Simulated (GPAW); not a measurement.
# 1T-NiSSe monolayer: work function by functional and basis, part 2 of 2

Wanted: work functions and dipole of 1T-NiSSe monolayer, with the cost of each level.

GPAW 26.7.0; GPAW, PAW setups; layer in a repeated cell with vacuum, relaxation of atoms and in-plane cell (the session's first sound run).

So far, upper work function (eV): step 3 (plane waves, PBE) 5.62; step 6 (revPBE) 5.53; step 7 (GPAW, PAW setups) 5.87; step 8 (LDA) 5.84; step 9 (mode fd, grid spacing 0.18 Å, PBE, GPAW) 5.62.

## Step 10: Atomic orbitals: mode = "lcao"

Level of this step: GPAW, PAW setups; slab in vacuum (GPAW).

Atom-centred orbitals end a few angstrom from the surface, which tests how much the density's tail matters.

run.py reads:

```python
import json
import numpy as np
from ase import Atoms
from gpaw import GPAW

slab = Atoms(
    ['Se', 'Ni', 'S'],
    positions=[
        [1.72335, 0.99498, 7.00000],
        [0.00000, 0.00000, 8.28982],
        [-0.00000, 1.98995, 9.42239]],
    cell=[[3.4467, -0.0, 0.0], [-1.72335, 2.98493, 0.0], [0.0, 0.0, 16.4224]],
    pbc=[True, True, False])

slab.calc = GPAW(mode='lcao', basis='dzp', h=0.18, xc='PBE', kpts={'size': (9, 9, 1), 'gamma': True},
                 occupations={'name': 'fermi-dirac', 'width': 0.05}, nbands='120%',
                 convergence={'density': 1e-05}, maxiter=200,
                 poissonsolver={'dipolelayer': 'xy'},
                 symmetry={'tolerance': 1e-3}, txt='slab.txt')
result = {}
energy = slab.get_potential_energy()
fermi = slab.calc.get_fermi_level()
v = slab.calc.get_electrostatic_potential().mean((0, 1)) - fermi
n = slab.calc.get_pseudo_density().mean((0, 1))
L = slab.cell[2, 2]
z = np.arange(len(v)) * L / len(v)
low, high = slab.positions[:, 2].min(), slab.positions[:, 2].max()
below, above = np.interp([low - 4.8, high + 4.8], z, v)
slopes = [np.interp(x, z, np.gradient(v, z)) for x in (low - 4.8, high + 4.8)]
eps = np.array([[slab.calc.get_eigenvalues(k, s) for k in range(len(slab.calc.get_ibz_k_points()))]
                for s in range(slab.calc.get_number_of_spins())]) - fermi
top, bottom = eps[eps < 0].max(), eps[eps > 0].min()
dipole = slab.get_dipole_moment()[2]
print(f'energy {energy:.4f} eV, Fermi level {fermi:.4f} eV, dipole {dipole:.5f} e A')
print(f'potential 4.8 A off the faces, from the Fermi level: lower {below:.4f} eV, upper {above:.4f} eV')
print(f'slope of the potential there: lower {slopes[0]:.5f}, upper {slopes[1]:.5f} eV/A')
print(f'nearest levels on the mesh: {top:.4f} and {bottom:.4f} eV')
print('magnetic moment', round(slab.get_magnetic_moment(), 3))
result.update(energy=energy, fermi=fermi, dipole=dipole, below=below, above=above, slopes=slopes, edges=[top, bottom],
              z=z.tolist(), v=v.tolist(), n=n.tolist(), positions=slab.positions.tolist(),
              forces=slab.get_forces(apply_constraint=False).tolist(), moments=slab.get_magnetic_moments().tolist())
json.dump(result, open('result.json', 'w'))
```

Launch:

```bash
OMP_NUM_THREADS=1 OPENBLAS_NUM_THREADS=1 python run.py
```

Log:

```text
energy -14.4036 eV, Fermi level -5.1908 eV, dipole -0.04870 e A
potential 4.8 A off the faces, from the Fermi level: lower 4.7626 eV, upper 5.6191 eV
slope of the potential there: lower 0.00000, upper 0.00000 eV/A
nearest levels on the mesh: -0.1758 and 0.2476 eV
magnetic moment 0.0
```

Elapsed: 27 s, on 1 thread of Arm Neoverse V2, shared host; peak memory 0.23 GiB.

Numbers from this step:

```
dipole along the normal                    : -0.04870 e·Å
levels nearest the Fermi level on the mesh : -0.1758, 0.2476 eV from the Fermi level
upper work function                        : 5.619 eV
lower work function                        : 4.763 eV
```

Electrostatic potential energy of an electron (without an applied field's), less the Fermi level, planar mean against z:

z (Å), electrostatic potential energy of an electron (without an applied field's), less the Fermi level, planar mean (eV) and a bar from the least value:
```
      0.0        5.2 #############################
      0.5        4.8 #############################
      1.0        4.8 #############################
      1.5        4.8 #############################
      2.0        4.8 #############################
      2.5        4.8 #############################
      3.0        4.8 #############################
      3.5        4.8 #############################
      4.0        4.8 #############################
      4.5        4.8 #############################
      5.0        4.7 #############################
      5.5        4.2 ############################
      6.0        2.2 ##########################
      6.5       -5.8 ################
      7.0      -19.0 
      7.5       -8.6 #############
      8.0       -8.1 #############
      8.5       -8.9 ############
      9.0       -8.9 ############
      9.5      -15.0 #####
     10.0       -1.4 #####################
     10.5        4.1 ############################
     11.0        5.3 ##############################
     11.5        5.6 ##############################
     12.0        5.6 ##############################
     12.5        5.6 ##############################
     13.0        5.6 ##############################
     13.5        5.6 ##############################
     14.0        5.6 ##############################
     14.5        5.6 ##############################
     15.0        5.6 ##############################
     15.5        5.6 ##############################
     16.0        5.6 ##############################
```

The upper face's work function is 5.619 eV, against 5.623 eV in the first plane-wave PBE run at this geometry.

## Step 11: The ladder

Times are for 1 thread of Arm Neoverse V2, shared host. Results by setting:

```tsv
no.	run	upper work function (eV)	lower work function (eV)	time	memory (GiB)
1	pw	5.623	4.891	14 s	0.17
2	RPBE	5.539	4.789	14 s	0.18
3	vdW DF2	6.058	5.290	19 s	0.29
4	revPBE	5.530	4.786	14 s	0.17
5	optPBE vdW	5.875	5.133	20 s	0.29
6	LDA	5.840	5.155	13 s	0.17
7	fd	5.622	4.891	47 s	0.34
8	lcao	5.619	4.763	27 s	0.23
```

## Step 12: Side by side

Results and costs are gathered.

This step: comparison of work functions, dipole and cost (GPAW 26.7.0).

Ladder, by row:

```tsv
step	code	work function, upper (eV)	work function, lower (eV)	dipole (e Å)	wall time (s)	peak memory (GiB)	threads
pw	GPAW	5.623	4.891	-0.04159	13.85	0.17	1
RPBE	GPAW	5.539	4.789	-0.04256	13.93	0.18	1
vdW-DF2	GPAW	6.058	5.29	-0.0436	18.76	0.29	1
revPBE	GPAW	5.53	4.786	-0.04226	13.87	0.17	1
optPBE-vdW	GPAW	5.875	5.133	-0.04212	20.09	0.29	1
LDA	GPAW	5.84	5.155	-0.03892	12.94	0.17	1
fd	GPAW	5.622	4.891	-0.04158	46.83	0.34	1
lcao	GPAW	5.619	4.763	-0.0487	26.98	0.23	1
```

## Step 13: What came out

```yaml
work_function_upper_and_lower_face: 5.623 and 4.891 eV
dipole_along_the_normal: -0.0416 e Å
```

**Reading.** With plane waves and PBE the work function is 5.62 eV on the upper face and 4.89 eV on the lower. The two faces differ by 0.73 eV, the step that the slab's dipole makes (e p/(ε0 A) gives 0.73 eV), so the dipole layer is needed. Over the sound runs of the table the upper face's work function spans 5.530 (revPBE) to 6.058 eV (vdW-DF2). The relaxation of atoms and cell ran in a fully periodic cell without the dipole layer, so the atoms of this polar layer felt a small spurious field. The runs had no spin polarisation, so a magnetic state, which thin layers of d-metal atoms can have, wasn't tested. The layer's cell and atoms come from the relaxation; spin-orbit coupling and temperature are left out.

[Logs are printed without paths, hosts, clocks, repeated set-up lines and the standing remarks that a program may print on its own settings, such as how far it seeks lower states.]

[Hosts, paths, dates, database ids (printed as entryN), source tags and the programs' standing remarks are cut or masked in the printed files.]
